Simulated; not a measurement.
# 5-layer 1T-NiTe2 (AA) in a perpendicular field, part 2 of 3

Wanted: the out-of-plane response of the 5-layer 1T-NiTe2 (AA). A positive field points along +c.

Plane-wave DFT, LDA, built-in PAW (the session's first sound run).

So far. Step 2 (Relaxation): The lattice constant a goes from 3.780 to 3.779 Å.

## 3. Single point, field 0, start network

A sawtooth potential applies the field, turning back in the middle of the vacuum. With the dipole correction the typed value is the field outside the slab. The induced dipole is small, so the SCF threshold is tight.

The cell differs from the one that the last finished run ended in (c 82.420 → 41.137 Å).

Contents of input.yaml:

```yaml
crystal:
  lattice:
    - [3.7788424341, 0.0, 0.0]
    - [-1.889421217, 3.2725735448, 0.0]
    - [0.0, 0.0, 41.1371801503]
  atoms:
    - { symbol: Te, position: [0.6666666667, 0.3333333333, 0.2187801878] }
    - { symbol: Ni, position: [0.0, 0.0, 0.2504641375] }
    - { symbol: Te, position: [0.3333333333, 0.6666666667, 0.2813723603] }
    - { symbol: Te, position: [0.6666666667, 0.3333333333, 0.3435299776] }
    - { symbol: Ni, position: [0.0, 0.0, 0.375014127] }
    - { symbol: Te, position: [0.3333333333, 0.6666666667, 0.4066075267] }
    - { symbol: Te, position: [0.6666666667, 0.3333333333, 0.4684557151] }
    - { symbol: Ni, position: [0.0, 0.0, 0.5] }
    - { symbol: Te, position: [0.3333333333, 0.6666666667, 0.5315442849] }
    - { symbol: Te, position: [0.6666666667, 0.3333333333, 0.5933924733] }
    - { symbol: Ni, position: [0.0, 0.0, 0.624985873] }
    - { symbol: Te, position: [0.3333333333, 0.6666666667, 0.6564700224] }
    - { symbol: Te, position: [0.6666666667, 0.3333333333, 0.7186276397] }
    - { symbol: Ni, position: [0.0, 0.0, 0.7495358625] }
    - { symbol: Te, position: [0.3333333333, 0.6666666667, 0.7812198122] }
kpoints:
  mp_grid: { grid: [12, 12, 1] }
  band_path:
    path: [[0, 0, 0], [0.5, 0, 0], [0.33333333, 0.33333333, 0], [0, 0, 0]]
    npoints: 16
hamiltonian:
  xc: lda
scf:
  occupations: { method: fermi_dirac, width: 0.05 }
  convergence: { dr2_threshold: 1.0e-10 }
efield:
  axis: 3
  dipole_correction: true
  ramp_position: 0.97
  ramp_width: 0.06
  amplitude: 0
output:
  dos: { projected: true, e_range: [-6, 5] }
  bader: true
  write_potential: true
  write_density: true
  volumetric_format: npy
  elf: true
```

Command:

```bash
dft run input.yaml --threads 4 --pin off --max-ram 12288MiB --backend cpu --events-out ev --progress --plain --runs-dir out
```

Numbers of over 12 decimals in the logs are rounded to 6 here.

What it wrote:

```text
[...]
Crystal: 15 atoms, lattice volume = 508.725 Å³
Basis set: ecut = 420 eV, 9977 PW (Γ)
Bands: 150, of which v1, the nominal top of the filled ones, is band 125 counted from 1 (124 counted from 0)
Symmetry: 6 space group operations
k-points: 19 of 144 (time reversal used)
[...]
SCF iter   1: F=—  HF=-97142.521335 eV  |F-HF|=—  |Δ(HF+E_count)|=         —  Δρ=9.66e-3  dr2=2.69e-1  ethr=1.77e-3  p=0.000 e·Å  D=2.11e-13 V/Å  ΔV_dip=-0.00 eV  dr2_dipole=2.21e-7  V_vac-E_F(+/−)=4.85/4.85 eV  ⟨swp⟩=8.7  Hψ=12497  notcnv=0  defer=145
efield: sawtooth ramp at fractional position 0.9700 (set: `efield.ramp_position`, or a place that a band, a saddle search or an elastic batch's reference lends), width 0.0600; the density the first Hamiltonian is built on has a dipole p = 0.000 e·Å; the dipole correction subtracts the counter field D = 2.11e-13 V/Å, which shifts the + side's vacuum level by -0.00 eV against the − side's; the planar-averaged density in the ramp window peaks in size at 1.9e-5 e/Å³
[...]
SCF iter   2: F=—  HF=-97142.514355 eV  |F-HF|=—  |Δ(HF+E_count)|=   6.98e-3  Δρ=9.33e-3  dr2=2.41e-1  ethr=1.08e-4  p=0.000 e·Å  D=5.77e-6 V/Å  ΔV_dip=-0.00 eV  dr2_dipole=1.45e-7  V_vac-E_F(+/−)=4.79/4.79 eV  ⟨swp⟩=2.6  Hψ=5998  notcnv=0  defer=250
[...]
SCF iter  12: F=-97142.471549 eV  HF=-97142.471549 eV  |F-HF|=1.46e-10  |Δ(HF+E_count)|=   2.33e-9  Δρ=1.32e-7  dr2=5.23e-11  ethr=1.00e-12  p=0.000 e·Å  D=1.71e-9 V/Å  ΔV_dip=-0.00 eV  dr2_dipole=1.36e-14  V_vac-E_F(+/−)=4.76/4.76 eV  ⟨swp⟩=16.8  Hψ=13618  notcnv=0
SCF 1 converged in 12 iterations: F = -97142.471549 eV  dr2 = 5.23e-11
[...]
NSCF: frozen V_eff on 49 k-points
efield: sawtooth ramp at fractional position 0.9700 (kept from the solve that this one continues, or follows in the run), width 0.0600; the density the first Hamiltonian is built on has a dipole p = 0.000 e·Å; the dipole correction subtracts the counter field D = 1.71e-9 V/Å, which shifts the + side's vacuum level by -0.00 eV against the − side's; the planar-averaged density in the ramp window peaks in size at 1.3e-6 e/Å³
[...]
SCF converged after 12 iterations
Free energy (F): -97142.471549 eV
[...]
Internal energy: -97142.401206 eV  (E = F + TS)
E sigma→0 (E₀):  -97142.436377 eV
Entropy (-TS):   -0.070343 eV (-4.690 meV/atom)
Fermi energy:    6.513888 eV
Dipole field:    D = -0.000000 V/Å  (p = -0.000000 e·Å, saw-weighted, corrected)
Work function:   Φ+ = 4.7580 eV   Φ− = 4.7580 eV
Levels:          The Fermi level and band energies are counted from a zero that moves with the ramp; work functions are not
[...]
--- Band table (eV; the first three rows and the last of 19) ---
  k-point 0: bands = [... 121 lower, 6.8688, 7.2775, 7.6028, 7.6028, 7.8099, 7.8099, 8.0269, 8.0269, ... 21 higher]
  k-point 1: bands = [... 121 lower, 6.8907, 7.0398, 7.3033, 7.5339, 7.5342, 7.6375, 7.7827, 7.8079, ... 21 higher]
  k-point 2: bands = [... 121 lower, 6.2560, 6.3192, 6.6038, 6.8986, 7.1039, 7.3748, 7.4900, 7.6871, ... 21 higher]
  k-point 18: bands = [... 121 lower, 4.8610, 4.8610, 4.9771, 4.9771, 6.1579, 6.1579, 6.5843, 6.5843, ... 21 higher]
--- Bader charges: 15 sites ---
  site symbol  charge [e]  shift [e]
     0     Te      0.0227     0.0031
     1     Ni     -0.1058     0.0062
     2     Te      0.0935     0.0031
     3     Te      0.0386     0.0031
     4     Ni     -0.1084     0.0061
     5     Te      0.0619     0.0031
     6     Te      0.0530     0.0031
     7     Ni     -0.1110     0.0061
     8     Te      0.0529     0.0031
     9     Te      0.0619     0.0031
    10     Ni     -0.1084     0.0061
    11     Te      0.0386     0.0031
    12     Te      0.0935     0.0031
    13     Ni     -0.1057     0.0062
    14     Te      0.0226     0.0031
  estimated error of the sums over rays = 3.8e-4 e
```

Wall time 3.4 min (4 threads of Arm Neoverse V1, shared host); peak memory 3.5 GiB.

This step gave:

```yaml
work_function_upper_face: 4.758 eV
dipole_along_the_normal: -2.71e-7 e·Å
```

The electron's electrostatic potential energy less the Fermi level oscillates, so the rows of the table below give means over windows of 5.14 Å about each position, cut where the curve ends. Its maxima inside the range that stand out by 2 % of the span (Å: eV): 12.9: -0.890, 18.0: -0.874, 23.1: -0.874, 28.3: -0.890. Its minima: 10.7: -5.52, 15.9: -5.47, 21.0: -5.45, 25.3: -5.47, 30.4: -5.52.

Running mean over a fixed 2.7 Å (it still follows the layers) of the planar mean; the ramp of the sawtooth is left out. Electron's electrostatic potential energy less the Fermi level against z; means over each step:

```
z (Å)  electron's electrostatic potential energy less the Fermi level (eV)
 6.14                                                                 3.54
11.28                                                                -3.31
16.42                                                                -3.33
21.56                                                                -3.33
26.70                                                                -3.34
31.84                                                                -2.10
36.98                                                                 4.68
```

The density of states has structure finer than the step of the table below, so its rows give means over 0.2 eV, whole bins alone (the curve runs from -6 to 1.99 eV). Peaks (eV: height): -3.85: 33.8, -3.79: 36.8, -3.71: 32.5, -3.63: 26.7, -2.99: 25.6, -2.75: 26.2, -2.14: 61.7.

The density of states by energy, zero at the Fermi level; means over each step:

energy (eV), density of states (states/eV a cell) and a bar from the least value:
```
     -5.8       11.4 #####
     -5.6       10.0 ####
     -5.4        7.3 #
     -5.2        6.1 
     -5.0        8.4 ##
     -4.8        7.8 ##
     -4.6        8.8 ###
     -4.4        8.1 ##
     -4.2       10.8 #####
     -4.0       14.2 ########
     -3.8       27.3 ####################
     -3.6       20.8 ##############
     -3.4       15.1 #########
     -3.2       14.8 ########
     -3.0       18.4 ############
     -2.8       21.1 ##############
     -2.6       19.8 #############
     -2.4       17.6 ###########
     -2.2       37.5 ##############################
     -2.0       32.6 #########################
     -1.8       24.4 #################
     -1.6       16.3 ##########
     -1.4       14.4 ########
     -1.2       11.4 #####
     -1.0        9.4 ###
     -0.8        7.7 ##
     -0.6        6.5 
     -0.4        6.2 
     -0.2        7.3 #
      0.0        9.1 ###
      0.2        7.9 ##
      0.4        7.9 ##
      0.6       10.8 #####
      0.8        9.9 ####
      1.0        8.9 ###
      1.2        7.9 ##
      1.4       12.4 ######
      1.6        8.4 ##
      1.8        9.9 ####
```

Projected DOS per atom over height of the atomic layer and energy from the Fermi level. Layers: Te Ni Te Te Ni Te Te Ni Te Te Ni Te Te Ni Te from below.

Ten even steps from '_' (0.2 states/eV) to '@' (6.0 states/eV), each cell a mean:
```
______..__..______..__..______
____....______________....____
______________________________
..__..______..__..______..__..
______________________________
______________________________
______________________________
______________________________
________..____..____..________
__::____::____::____::____::__
__++____++____##____++____++__
__@@____@@____%%____@@____@@__
__--____==____==____==____--__
__==____--____--____--____==__
..::____..____::____..____::..
..--....--....--....--....--..
..::......................::..
______________________________
______________________________
______________________________
____....______________....____
____....__....__....__....____
```
Columns: height of the atomic layer (Å) from 9 to 32.1 (not evenly spaced); rows upwards: energy from the Fermi level (eV) from -5.96 to 1.96.

The electronic bands at the labelled points (eV, zero at the Fermi level):

```
  point  band 122  band 123  band 124  band 125  band 126  band 127  band 128  band 129
      Γ      0.35      0.76      1.09      1.09      1.30      1.30      1.51      1.51
halfway     -0.73     -0.56     -0.27     -0.12     -0.04      0.70      0.81      1.05
      M     -1.79     -1.49     -1.01     -0.57      0.04      0.44      0.50      0.85
halfway     -1.54     -1.36     -1.22     -1.20     -0.18      0.08      0.36      0.54
      K     -1.65     -1.65     -1.54     -1.54     -0.36     -0.36      0.07      0.07
halfway     -1.03     -0.74     -0.38      0.02      0.35      0.37      0.60      0.62
      Γ      0.35      0.76      1.09      1.09      1.30      1.30      1.51      1.51
```

Electrostatic potential energy in the ca plane at fractional y = 0.000, with atoms of Ni within 0.2 Å of it. With pseudopotentials it is smooth inside the atoms' cores, unlike the true potential.

Values in eV, 6 rows by 16 columns, each cell a mean:
```
 11  11  11  11  11  11  11   7 -32 -16   9  10   8 -26 -22   9
 11  11  11  11  11  11   9   6   2   4   7   9   6   2   3   6
 11  11  11  11  11  11   7  -1   6   3   1   7   0   5   4   0
 11  11  11  11  11  11   8   1   6   4   3   7   2   5   5   2
 11  11  11  11  11  11  10   7  -7   0   8   9   7  -4  -3   8
 11  11  11  11  11  11  11   7 -38 -21   9  10   8 -32 -28   9
```
Columns run along c (16.0 Å, from fractional 0.04 to 0.43 of the cell; values clipped at the 3rd and 97th percentile), rows up along a (3.8 Å). Atoms in or near the plane, at fractional coordinates: Ni at (0.25, 0.00), Ni at (0.38, 0.00).

ELF in the ca plane at fractional y = 0.000, with atoms of Ni within 0.2 Å of it. It is the smooth field of the valence electrons, not physical close to the nuclei.

Ten even steps from '0' (0.00) to '9' (0.67), each cell a mean:
```
00000000000000000012323675332100023236753221
00000000000000000124442333344210134433433443
00000000000000013467775334677522367753335775
00000000000000136898877445788743678775357887
00000000000000247998776445777754787775357778
00000000000000147998777545778754687775357778
00000000000000124688876435787632578764347876
00000000000000001345653333465311246533334664
00000000000000000012333454233100123334542332
00000000000000000001224896322100012247963221
```
Columns run along c (16.0 Å, from fractional 0.04 to 0.43 of the cell), rows up along a (3.8 Å). Atoms in or near the plane, at fractional coordinates: Ni at (0.25, 0.00), Ni at (0.38, 0.00).

Valence density in the ca plane at fractional y = 0.000, with atoms of Ni within 0.2 Å of it. It is the smooth field of the valence electrons, not physical close to the nuclei.

Ten steps, logarithmic in the rise over the least value, from '0' (0 e/Å³) to '9' (46 e/Å³), each cell a mean:
```
00000000000000000000014786200000000137862000
00000000000000000000011342100000000013431000
00000000000000000000011111100000000111111000
00000000000000000000111000111000001110001110
00000000000000000001111000111000011110001111
00000000000000000001111000111000011110001110
00000000000000000000111111110000001111111100
00000000000000000000001221100000000012211000
00000000000000000000012664100000000125642000
00000000000000000000014897200000000148973000
```
Columns run along c (16.0 Å, from fractional 0.04 to 0.43 of the cell), rows up along a (3.8 Å). Atoms in or near the plane, at fractional coordinates: Ni at (0.25, 0.00), Ni at (0.38, 0.00).

The work function of the upper face is 4.76 eV.

## 4. Single point, field 0.03 V/Å

input.yaml: that of step 3 with these lines changed.

```diff
@@ -36,6 +36,4 @@
   ramp_width: 0.06
-  amplitude: 0
+  amplitude: 0.03
 output:
-  dos: { projected: true, e_range: [-6, 5] }
-  bader: true
   write_potential: true
@@ -43,2 +41 @@
   volumetric_format: npy
-  elf: true
```

What it wrote:

```text
[...]
Crystal: 15 atoms, lattice volume = 508.725 Å³
Basis set: ecut = 420 eV, 9977 PW (Γ)
Bands: 150, of which v1, the nominal top of the filled ones, is band 125 counted from 1 (124 counted from 0)
Symmetry: 6 space group operations
k-points: 19 of 144 (time reversal used)
[...]
k-point 0: bands = [... 121 lower, 6.8687, 7.2775, 7.6028, 7.6028, 7.8098, 7.8098, 8.0268, 8.0268, ... 21 higher]
  k-point 1: bands = [... 121 lower, 6.8906, 7.0398, 7.3033, 7.5339, 7.5342, 7.6375, 7.7827, 7.8079, ... 21 higher]
  k-point 2: bands = [... 121 lower, 6.2560, 6.3192, 6.6038, 6.8986, 7.1039, 7.3748, 7.4899, 7.6871, ... 21 higher]
  k-point 18: bands = [... 121 lower, 4.8607, 4.8612, 4.9767, 4.9773, 6.1576, 6.1581, 6.5841, 6.5844, ... 21 higher]
[key lines of the parts left out:]
SCF converged after 17 iterations
Free energy (F): -97142.472350 eV
Fermi energy:    6.513853 eV
Dipole field:    D = 0.018990 V/Å  (p = 0.053390 e·Å, saw-weighted, corrected)
```

Wall time 3.3 min (4 threads); peak memory 3.1 GiB.

The dipole is 0.0534 e·Å.

## 5. Single point, field -0.03 V/Å

input.yaml: that of step 4 with these lines changed.

```diff
@@ -36,3 +36,3 @@
   ramp_width: 0.06
-  amplitude: 0.03
+  amplitude: -0.03
 output:
```

What it wrote:

```text
[...]
Crystal: 15 atoms, lattice volume = 508.725 Å³
Basis set: ecut = 420 eV, 9977 PW (Γ)
Bands: 150, of which v1, the nominal top of the filled ones, is band 125 counted from 1 (124 counted from 0)
Symmetry: 6 space group operations
k-points: 19 of 144 (time reversal used)
[...]
k-point 0: bands = [... 121 lower, 6.8687, 7.2775, 7.6028, 7.6028, 7.8098, 7.8098, 8.0268, 8.0268, ... 21 higher]
  k-point 1: bands = [... 121 lower, 6.8906, 7.0398, 7.3033, 7.5339, 7.5342, 7.6375, 7.7827, 7.8079, ... 21 higher]
  k-point 2: bands = [... 121 lower, 6.2560, 6.3192, 6.6038, 6.8986, 7.1039, 7.3748, 7.4899, 7.6871, ... 21 higher]
  k-point 18: bands = [... 121 lower, 4.8607, 4.8612, 4.9767, 4.9773, 6.1576, 6.1581, 6.5841, 6.5844, ... 21 higher]
[key lines of the parts left out:]
SCF converged after 17 iterations
Free energy (F): -97142.472350 eV
Fermi energy:    6.513853 eV
Dipole field:    D = -0.018991 V/Å  (p = -0.053390 e·Å, saw-weighted, corrected)
```

Elapsed: 3.3 min, on 4 threads; peak memory 3.1 GiB.

The dipole is -0.0534 e·Å.

## 6. Single point, field 0.15 V/Å

input.yaml: that of step 5 with these lines changed.

```diff
@@ -36,3 +36,3 @@
   ramp_width: 0.06
-  amplitude: -0.03
+  amplitude: 0.15
 output:
```

What it wrote:

```text
[...]
Crystal: 15 atoms, lattice volume = 508.725 Å³
Basis set: ecut = 420 eV, 9977 PW (Γ)
Bands: 150, of which v1, the nominal top of the filled ones, is band 125 counted from 1 (124 counted from 0)
Symmetry: 6 space group operations
k-points: 19 of 144 (time reversal used)
[...]
k-point 0: bands = [... 121 lower, 6.8679, 7.2764, 7.6019, 7.6019, 7.8090, 7.8090, 8.0260, 8.0260, ... 21 higher]
  k-point 1: bands = [... 121 lower, 6.8897, 7.0389, 7.3024, 7.5330, 7.5332, 7.6366, 7.7818, 7.8070, ... 21 higher]
  k-point 2: bands = [... 121 lower, 6.2551, 6.3183, 6.6029, 6.8977, 7.1030, 7.3739, 7.4890, 7.6862, ... 21 higher]
  k-point 18: bands = [... 121 lower, 4.8587, 4.8615, 4.9748, 4.9776, 6.1557, 6.1583, 6.5824, 6.5843, ... 21 higher]
[key lines of the parts left out:]
SCF converged after 17 iterations
Free energy (F): -97142.491571 eV
Fermi energy:    6.513008 eV
Dipole field:    D = 0.094958 V/Å  (p = 0.266965 e·Å, saw-weighted, corrected)
```

Wall time 3.4 min (4 threads); peak memory 3.1 GiB.

The dipole is 0.267 e·Å.

## 7. Atoms held, field 0.25 V/Å

input.yaml: that of step 6 with these lines changed.

```diff
@@ -36,3 +36,3 @@
   ramp_width: 0.06
-  amplitude: 0.15
+  amplitude: 0.25
 output:
```

What it wrote:

```text
[...]
Crystal: 15 atoms, lattice volume = 508.725 Å³
Basis set: ecut = 420 eV, 9977 PW (Γ)
Bands: 150, of which v1, the nominal top of the filled ones, is band 125 counted from 1 (124 counted from 0)
Symmetry: 6 space group operations
k-points: 19 of 144 (time reversal used)
[...]
k-point 0: bands = [... 121 lower, 6.8663, 7.2745, 7.6003, 7.6003, 7.8074, 7.8074, 8.0244, 8.0244, ... 21 higher]
  k-point 1: bands = [... 121 lower, 6.8880, 7.0373, 7.3007, 7.5314, 7.5314, 7.6350, 7.7802, 7.8054, ... 21 higher]
  k-point 2: bands = [... 121 lower, 6.2535, 6.3167, 6.6012, 6.8961, 7.1015, 7.3723, 7.4873, 7.6846, ... 21 higher]
  k-point 18: bands = [... 121 lower, 4.8562, 4.8608, 4.9723, 4.9770, 6.1532, 6.1575, 6.5802, 6.5834, ... 21 higher]
[key lines of the parts left out:]
SCF converged after 17 iterations
Free energy (F): -97142.527168 eV
Fermi energy:    6.511433 eV
Dipole field:    D = 0.158281 V/Å  (p = 0.444989 e·Å, saw-weighted, corrected)
```

Run time: 3.4 min. Hardware: 4 threads; peak memory 3.1 GiB; 13 min of CPU time.

The dipole is 0.445 e·Å.

## 8. Atoms held, field -0.25 V/Å

input.yaml: that of step 7 with these lines changed.

```diff
@@ -36,4 +36,6 @@
   ramp_width: 0.06
-  amplitude: 0.25
+  amplitude: -0.25
 output:
+  dos: { projected: true, e_range: [-6, 5] }
+  bader: true
   write_potential: true
@@ -41 +43,2 @@
   volumetric_format: npy
+  elf: true
```

What it wrote:

```text
[...]
Crystal: 15 atoms, lattice volume = 508.725 Å³
Basis set: ecut = 420 eV, 9977 PW (Γ)
Bands: 150, of which v1, the nominal top of the filled ones, is band 125 counted from 1 (124 counted from 0)
Symmetry: 6 space group operations
k-points: 19 of 144 (time reversal used)
[...]
1     Ni     -0.1071     0.0062
     2     Te      0.0933     0.0031
     3     Te      0.0383     0.0031
     4     Ni     -0.1083     0.0061
     5     Te      0.0622     0.0031
     6     Te      0.0526     0.0031
     7     Ni     -0.1110     0.0061
[...]
11     Te      0.0389     0.0031
    12     Te      0.0937     0.0031
    13     Ni     -0.1044     0.0062
    14     Te      0.0040     0.0031
  estimated error of the sums over rays = 3.5e-4 e
[key lines of the parts left out:]
SCF converged after 17 iterations
Free energy (F): -97142.527168 eV
Fermi energy:    6.511433 eV
Dipole field:    D = -0.158280 V/Å  (p = -0.444988 e·Å, saw-weighted, corrected)
```

Wall time 3.8 min (4 threads); peak memory 3.5 GiB.

The dipole is -0.445 e·Å.

(Part 2 of 3 ends here.)

[Logs are printed without paths, hosts, clocks, repeated set-up lines and the standing remarks that a program may print on its own settings, such as how far it seeks lower states.]

[Hosts, paths, dates, database ids (printed as entryN), source tags and the programs' standing remarks are cut or masked in the printed files.]

[Maps of the electrostatic potential energy from the program leave out the sawtooth potential of an applied field or a dipole correction, so their vacuum need not be flat; planar profiles and work functions include it.]
